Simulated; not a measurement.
# Dielectric response of RbCl (001) films, part 3 of 3

How well do thin rocksalt RbCl (001) films screen a perpendicular field?

Plane-wave DFT, PBE, built-in PAW (set soft_1); PAW set soft_1 (the session's first sound run).

So far. Step 17 (Response with the atoms relaxed, 10 atoms, units 5): The induced dipole is that of a conductor 15.13 Å thick. Step 18 (Relaxing the film, 16 atoms, units 8): The gap is 4.79 eV, with the valence edge 6.01 eV and the conduction edge 1.22 eV under the upper vacuum level.

**20. The relaxed film, single point, 16 atoms, units 8**

input.yaml reads:

```yaml
crystal:
  lattice:
    - [4.65276262, 0.0, 0.0]
    - [0.0, 4.65276262, 0.0]
    - [0.0, 0.0, 41.03]
  atoms:
    - { symbol: Rb, position: [0.5, 0.5, 0.2133670683] }
    - { symbol: Cl, position: [0.0, 0.0, 0.2128654018] }
    - { symbol: Rb, position: [0.0, 0.0, 0.2945303404] }
    - { symbol: Cl, position: [0.5, 0.5, 0.2945539084] }
    - { symbol: Rb, position: [0.5, 0.5, 0.3767725433] }
    - { symbol: Cl, position: [0.0, 0.0, 0.3767826261] }
    - { symbol: Rb, position: [0.0, 0.0, 0.4589275154] }
    - { symbol: Cl, position: [0.5, 0.5, 0.4589160164] }
    - { symbol: Rb, position: [0.5, 0.5, 0.5410724893] }
    - { symbol: Cl, position: [0.0, 0.0, 0.5410839808] }
    - { symbol: Rb, position: [0.0, 0.0, 0.6232274585] }
    - { symbol: Cl, position: [0.5, 0.5, 0.6232173703] }
    - { symbol: Rb, position: [0.5, 0.5, 0.705469663] }
    - { symbol: Cl, position: [0.0, 0.0, 0.7054460882] }
    - { symbol: Rb, position: [0.0, 0.0, 0.7866329335] }
    - { symbol: Cl, position: [0.5, 0.5, 0.7871345963] }
kpoints:
  mp_grid: { grid: [6, 6, 1] }
hamiltonian:
  xc: pbe
  pseudopotentials: { kind: paw, paw: { folder: soft_1 } }
scf:
  occupations: { method: fixed }
  convergence: { dr2_threshold: 1.0e-09 }
efield:
  axis: 3
  dipole_correction: true
  ramp_position: 0.97
  ramp_width: 0.06
output:
  eigenvalues: true
  dos: { projected: true, e_range: [-7, 7] }
  write_potential: true
  write_density: true
  volumetric_format: npy
checkpoint:
  write: end8.run
  compress: false
  write_wavefunctions: false
```

The run is started by

```sh
dft run input.yaml --threads 4 --pin off --max-ram 8192MiB --backend cpu --events-out ev --progress --plain --runs-dir out
```

Run time: 30 s. Hardware: 4 threads of Arm Neoverse V1, shared host; peak memory 1.8 GiB.

Running mean over 3.29 Å of the planar mean; the ramp of the sawtooth is left out. Electron's electrostatic potential energy less the highest filled level against z:

```
z (Å)  electron's electrostatic potential energy less the highest filled level (eV)
    4                                                                          6.01
    5                                                                          6.01
    6                                                                          5.89
    7                                                                          3.71
    8                                                                         0.692
    9                                                                         0.482
   10                                                                         0.614
   11                                                                         0.560
   12                                                                         0.463
   13                                                                         0.548
   14                                                                         0.799
   15                                                                         0.475
   16                                                                         0.481
   17                                                                         0.809
   18                                                                         0.522
   19                                                                         0.464
   20                                                                         0.654
   21                                                                         0.670
   22                                                                         0.465
   23                                                                         0.516
   24                                                                         0.814
   25                                                                         0.484
   26                                                                         0.473
   27                                                                         0.787
   28                                                                         0.559
   29                                                                         0.463
   30                                                                         0.552
   31                                                                         0.622
   32                                                                         0.482
   33                                                                         0.674
   34                                                                          3.57
   35                                                                          5.88
   36                                                                          6.01
   37                                                                          6.01
```

The gap is 4.79 eV, with the valence edge 6.01 eV and the conduction edge 1.22 eV under the upper vacuum level.

**21. Atoms held, 16 atoms, units 8, field 0.05 V/Å**

Edit input.yaml of step 20 so:

```diff
@@ -29,3 +29,3 @@
   occupations: { method: fixed }
-  convergence: { dr2_threshold: 1.0e-09 }
+  convergence: { dr2_threshold: 1.0e-10 }
 efield:
@@ -35,5 +35,4 @@
   ramp_width: 0.06
+  amplitude: 0.05
 output:
-  eigenvalues: true
-  dos: { projected: true, e_range: [-7, 7] }
   write_potential: true
@@ -41,5 +40 @@
   volumetric_format: npy
-checkpoint:
-  write: end8.run
-  compress: false
-  write_wavefunctions: false
```

The job ended after 30 s (4 threads; peak memory 1.8 GiB; 2 min of CPU time).

The dipole is 0.0918 e·Å, and the gap on the mesh 4.320 eV.

**22. Single point, 16 atoms, units 8, field -0.05 V/Å**

Edit input.yaml of step 21 so:

```diff
@@ -35,3 +35,3 @@
   ramp_width: 0.06
-  amplitude: 0.05
+  amplitude: -0.05
 output:
```

Elapsed: 30 s, on 4 threads; peak memory 1.8 GiB; 2 min of CPU time.

The dipole is -0.0918 e·Å, and the gap on the mesh 4.320 eV.

**23. Response with the atoms held, 16 atoms, units 8**

This step: plane-wave DFT, PBE, built-in PAW (set soft_1); response to a field along the normal, atoms held; PAW set soft_1.

Local field over the applied field, running mean. From the potentials at -0.05 and 0.05 V/Å; running mean over 3.29 Å, taken twice. Table of local field over applied field by z:

z (Å), local field over applied field and a bar from the least value:
```
        4      0.859 ########################
        6      0.868 #########################
        8      0.560 #######
       10      0.430 
       12      0.432 
       14      0.436 
       16      0.435 
       18      0.435 
       20      0.435 
       22      0.435 
       24      0.435 
       26      0.436 
       28      0.435 
       30      0.428 
       32      0.459 ##
       34      0.710 ################
       36      0.961 ##############################
```

The induced dipole is that of a conductor 15.35 Å thick.

**24. Field on, atoms free, 16 atoms, units 8, field 0.05 V/Å**

This step: plane-wave DFT, PBE, built-in PAW (set soft_1); PAW set soft_1.

Edit input.yaml of step 22 so:

```diff
@@ -35,3 +35,6 @@
   ramp_width: 0.06
-  amplitude: -0.05
+  amplitude: 0.05
+relax:
+  f_tol: 0.0006
+  max_steps: 70
 output:
```

Run time: 57 s. Hardware: 4 threads; peak memory 1.7 GiB.

The relaxation took 3 steps and lowered the energy by 0.0012 eV; the largest force on the free atoms ends at 4.6e-4 eV/Å.

The dipole is 0.141 e·Å, and the gap on the mesh 4.645 eV.

**25. Field on, atoms free, 16 atoms, units 8, field -0.05 V/Å**

Edit input.yaml of step 24 so:

```diff
@@ -35,3 +35,3 @@
   ramp_width: 0.06
-  amplitude: 0.05
+  amplitude: -0.05
 relax:
```

Wall time 57 s (4 threads); peak memory 1.7 GiB.

The relaxation took 3 steps and lowered the energy by 0.0012 eV; the largest force on the free atoms ends at 4.6e-4 eV/Å.

The dipole is -0.141 e·Å, and the gap on the mesh 4.645 eV.

**26. Response with the atoms relaxed, 16 atoms, units 8**

This step: plane-wave DFT, PBE, built-in PAW (set soft_1); response to a field along the normal, atoms relaxed; PAW set soft_1.

Local field over the applied field, running mean. From the potentials at -0.05 and 0.05 V/Å; running mean over 3.29 Å, taken twice. Local field over applied field against z:

```
z (Å)  local field over applied field
    4                           0.901
    5                           0.961
    6                           0.793
    7                           0.503
    8                           0.229
    9                         -2.2e-4
   10                          0.0651
   11                           0.133
   12                           0.220
   13                           0.201
   14                           0.178
   15                           0.151
   16                           0.145
   17                           0.148
   18                           0.155
   19                           0.159
   20                           0.161
   21                           0.161
   22                           0.159
   23                           0.155
   24                           0.148
   25                           0.145
   26                           0.149
   27                           0.177
   28                           0.201
   29                           0.222
   30                           0.135
   31                          0.0669
   32                         0.00344
   33                           0.221
   34                           0.494
   35                           0.784
   36                           0.962
```

The induced dipole is that of a conductor 23.64 Å thick.

**27. Electronic ε from the series**

This step: plane-wave DFT, PBE, built-in PAW (set soft_1); permittivity from the thickness series, atoms held; PAW set soft_1.

Each added layer adds t(1 − 1/ε) to the dipole term, so the slope against thickness gives ε without a choice of where the film ends.

Numbers from this step:

```yaml
slope: 0.5647
intercept_of_the_fit: 2.045 Å
eps_of_the_interior: 2.297
```

Equivalent conductor thickness against distance between the outer atoms:

```
distance between the outer atoms (Å)  equivalent conductor thickness (Å)
                                6.71                                5.83
                               13.45                                9.64
                               23.56                                15.4
```

By hand, from the thinnest and the thickest film: slope = (15.351 − 5.833) / (23.562 − 6.709) = 0.565, so ε = 1/(1 − 0.565) = 2.30.

**28. Static ε from the series**

This step: plane-wave DFT, PBE, built-in PAW (set soft_1); permittivity from the thickness series, atoms relaxed; PAW set soft_1.

The same fit for the relaxed films. The nearer its slope lies to 1, the more ε hangs on small errors.

This step gave:

| Item | Value |
| --- | --- |
| slope | 0.8374 |
| intercept of the fit | 3.892 Å |
| ε of the interior | 6.151 |

The equivalent conductor thickness by distance between the outer atoms:

```
distance between the outer atoms (Å)  equivalent conductor thickness (Å)
                                6.71                                9.53
                               13.45                                15.1
                               23.56                                23.6
```

By hand, from the thinnest and the thickest film: slope = (23.635 − 9.527) / (23.563 − 6.710) = 0.837, so ε = 1/(1 − 0.837) = 6.14. One nm of such a film has the capacitance of 3.9/6.14 = 0.64 nm of SiO₂ (its equivalent oxide thickness).

**29. The bulk crystal**

This step: plane-wave DFT, PBE, built-in PAW (set soft_1); PAW set soft_1.

System of this step: rocksalt RbCl. Symmetry: Fm-3m, No. 225, cubic system. Conventional cell: a = 6.580 Å, b = 6.580 Å, c = 6.580 Å, α = 90.00°, β = 90.00°, γ = 90.00°. Nearest to Rb lie 6 Cl at 3.29 Å. Cl has 6 Rb at 3.29 Å nearest. Farther neighbours and most contacts between anions are not listed.

Band edges are better read in the bulk than in a thin slab, where confinement and surface states shift them. The bulk run gives them against its mean potential.

input.yaml reads:

```yaml
crystal:
  lattice:
    - [0.0, 3.29, 3.29]
    - [3.29, 0.0, 3.29]
    - [3.29, 3.29, 0.0]
  atoms:
    - { symbol: Rb, position: [0.0, 0.0, 0.0] }
    - { symbol: Cl, position: [0.5, 0.5, 0.5] }
kpoints:
  mp_grid: { grid: [8, 8, 8] }
  band_path: { path: [VBM, CBM], npoints: 1 }
hamiltonian:
  xc: pbe
  pseudopotentials: { kind: paw, paw: { folder: soft_1 } }
scf:
  occupations: { method: fixed }
  convergence: { dr2_threshold: 1.0e-09 }
output:
  eigenvalues: true
checkpoint:
  write: bulk.run
  compress: false
  write_wavefunctions: false
```

It took 0.96 s on 4 threads; peak memory 0.29 GiB.

This step gave:

```
gap on the k-mesh                  : 5.003 eV
gap along the path                 : 5.003 eV
smallest direct gap along the path : 5.003 eV
gap, the smaller of path and mesh  : 5.003 eV
```

The gap is 5.00 eV.

**30. Band edges against the vacuum, levels PBE**

This step: plane-wave DFT, PBE, built-in PAW (set soft_1); band edges against the vacuum, bulk levels by PBE; PAW set soft_1.

System of this step: RbCl (001), 8 units. The cell holds 16 atoms: 8 Rb and 8 Cl. Its edges and angles: a = 4.653 Å, b = 4.653 Å, c = 41.030 Å, α = 90.0°, β = 90.0°, γ = 90.0°. It derives from RbCl (rocksalt RbCl). Vacuum lies along c.

The averaged potential in the middle of the thickest slab ties the bulk's levels to the vacuum level.

align.yaml reads:

```yaml
surface:
  bulk: { run: bulk.run }
  slab: { run: end8.run, axis: 3 }
  face: plus
  period: 3.29
```

The run is started by

```sh
dft align-bands align.yaml -- --threads 4 --pin off
```

Wall time 0.05 s (4 threads).

This step gave:

- ionisation energy: 6.001 eV
- electron affinity: 0.9980 eV
- slab level shift: -0.01104 eV

Check by hand: ionisation energy less affinity, 6.00 − (1.00) = 5.00 eV, is the bulk gap at this level.

The program warns that the averaged potential varies by 0.37 eV in the slab's middle, which these edges carry as an error.

**31. The bulk with HSE06, k-mesh 6×6×6**

This step: plane-wave DFT, HSE06, built-in PAW (set soft_1); PAW set soft_1.

System of this step: rocksalt RbCl. It takes space group Fm-3m (No. 225, cubic). Conventional cell: a = 6.580 Å, b = 6.580 Å, c = 6.580 Å, α = 90.00°, β = 90.00°, γ = 90.00°. Rb has 6 Cl at 3.29 Å nearest. Cl has 6 Rb at 3.29 Å nearest. Farther neighbours and most contacts between anions are not listed.

A hybrid functional removes part of the gap error, and is affordable in the small bulk cell.

input.yaml, the sections that differ from step 29:

```yaml
kpoints:
  mp_grid: { grid: [6, 6, 6] }
hamiltonian:
  xc: hse06
  pseudopotentials: { kind: paw, paw: { folder: soft_1 } }
scf:
  occupations: { method: fixed }
  convergence: { dr2_threshold: 1.0e-08 }
checkpoint:
  write: bulk-hse.run
  compress: false
  write_wavefunctions: false
# crystal, output: as in step 29
```

The run is started by

```sh
dft run input.yaml --threads 4 --pin off --max-ram 8192MiB --backend cpu --events-out ev --progress --plain --runs-dir out
```

Run time: 7.5 s. Hardware: 4 threads; peak memory 1.6 GiB; 26 s of CPU time.

Numbers from this step:

* gap on the k-mesh: 6.297 eV

The gap is 6.30 eV.

**32. Band edges against the vacuum, levels HSE06**

This step: plane-wave DFT, PBE, built-in PAW (set soft_1); band edges against the vacuum, bulk levels by HSE06; PAW set soft_1.

System of this step: RbCl (001), 8 units. The cell holds 16 atoms: 8 Rb and 8 Cl. Cell: a = 4.653 Å, b = 4.653 Å, c = 41.030 Å, α = 90.0°, β = 90.0°, γ = 90.0°. It derives from RbCl (rocksalt RbCl). Vacuum lies along c.

The same line-up with the hybrid's levels.

align.yaml reads:

```yaml
surface:
  bulk: { run: bulk.run, levels_from: { run: bulk-hse.run } }
  slab: { run: end8.run, axis: 3 }
  face: plus
  period: 3.29
```

The run is started by

```sh
dft align-bands align.yaml -- --threads 4 --pin off
```

Elapsed: 0.08 s, on 4 threads.

Numbers from this step:

```yaml
ionisation_energy: 6.984 eV
electron_affinity: 0.6867 eV
```

Check by hand: ionisation energy less affinity, 6.98 − (0.69) = 6.30 eV, is the bulk gap at this level.

The program warns that the averaged potential varies by 0.37 eV in the slab's middle, which these edges carry as an error.

**33. The same run with other settings**

This step: plane-wave DFT, PBE, built-in PAW.

System of this step: RbCl (001), 3 units. The cell holds 6 atoms: 3 Rb and 3 Cl. Cell: a = 4.653 Å, b = 4.653 Å, c = 24.580 Å, α = 90.0°, β = 90.0°, γ = 90.0°. It derives from RbCl (rocksalt RbCl). Vacuum lies along c.

An input spoilt on purpose, to show how the run answers: it repeats the earlier run at 0.05 V/Å, 3 units with scf.n_extra_bands to 0 and scf.occupations from method: fixed to method: fermi_dirac, width: 0.3, and scf.max_iter set to 80.

input.yaml reads:

```yaml
crystal:
  lattice:
    - [4.65276262, 0.0, 0.0]
    - [0.0, 4.65276262, 0.0]
    - [0.0, 0.0, 24.58]
  atoms:
    - { symbol: Rb, position: [0.5, 0.5, 0.3643817579] }
    - { symbol: Cl, position: [0.0, 0.0, 0.3635260552] }
    - { symbol: Rb, position: [0.0, 0.0, 0.5000000032] }
    - { symbol: Cl, position: [0.5, 0.5, 0.4999999964] }
    - { symbol: Rb, position: [0.5, 0.5, 0.6356182454] }
    - { symbol: Cl, position: [0.0, 0.0, 0.6364739419] }
kpoints:
  mp_grid: { grid: [6, 6, 1] }
hamiltonian:
  xc: pbe
  pseudopotentials: { kind: paw, paw: { folder: soft_1 } }
scf:
  occupations: { method: fermi_dirac, width: 0.3 }
  convergence: { dr2_threshold: 1.0e-10 }
  n_extra_bands: 0
  max_iter: 80
efield:
  axis: 3
  dipole_correction: true
  ramp_position: 0.97
  ramp_width: 0.06
  amplitude: 0.05
output:
  write_potential: true
  write_density: true
  volumetric_format: npy
```

The run is started by

```sh
dft run input.yaml --threads 4 --pin off --max-ram 8192MiB --backend cpu --events-out ev --progress --plain --runs-dir out
```

It took 0.05 s on 4 threads; peak memory 0.059 GiB.

The input was rejected at the start.

The program's message: “Error: inconsistent input (scf.n_extra_bands, scf.occupations.method): n_bands = 24 leaves no empty band above the 24 bands per channel that the deck's 48 electrons occupy, and the occupations search …”

The fault put into the input: too few bands.

**34. A changed input**

This step: plane-wave DFT, PBE, built-in PAW (set soft_1).

Another changed input: it repeats the earlier run at 0.05 V/Å, 3 units with scf.n_extra_bands to 16 and scf.mixing.preconditioner to local_kerker.

Edit input.yaml of step 33 so:

```diff
@@ -18,6 +18,6 @@
 scf:
-  occupations: { method: fermi_dirac, width: 0.3 }
+  occupations: { method: fixed }
   convergence: { dr2_threshold: 1.0e-10 }
-  n_extra_bands: 0
-  max_iter: 80
+  n_extra_bands: 16
+  mixing: { preconditioner: local_kerker }
 efield:
```

The job ended after 8.7 s (4 threads; peak memory 0.81 GiB; 34 s of CPU time).

This step gave:

* gap on the k-mesh: 4.660 eV
* dipole along the normal: 0.03489 e·Å

```
                     quantity  this run  earlier run  difference
dipole along the normal (e·Å)   0.03489      0.03489      2.1e-7
       gap on the k-mesh (eV)     4.660        4.660     -1.8e-5
```

Nothing in the table moves by 0.01 in its unit (for the dipole 0.5 % and 5e-5 e·Å). The run took 16 SCF cycles against 11.

**35. Results**

| Quantity | Value |
| --- | --- |
| electronic ε from the thickness series | 2.30 |
| static ε from the thickness series | 6.15 |
| local electronic ε, middle of 8 units | 2.30 |
| ionisation energy, levels by PBE | 6.00 eV |
| electron affinity, levels by PBE | 0.998 eV |
| ionisation energy, levels by HSE06 | 6.98 eV |
| electron affinity, levels by HSE06 | 0.687 eV |

In words: The films give an electronic ε of 2.30 and a static ε of 6.15. The slope of the series and the field inside the thickest film give 2.30 and 2.30, in agreement. Ions raise ε from 2.30 to 6.15. HSE06 levels deepen the valence edge by 0.98 eV on the same PBE surface dipole. The alignment warns that the averaged potential still varies by 0.37 eV in the slab's middle, which the band edges carry as an error. The in-plane lattice constants are held at typed bulk values. Semilocal functionals tend to overestimate the electronic ε a little.

[Logs are printed without paths, hosts, clocks, repeated set-up lines and the standing remarks that a program may print on its own settings, such as how far it seeks lower states.]

[Hosts, paths, dates, database ids (printed as entryN), source tags and the programs' standing remarks are cut or masked in the printed files.]

[Maps of the electrostatic potential energy from the program leave out the sawtooth potential of an applied field or a dipole correction, so their vacuum need not be flat; planar profiles and work functions include it.]
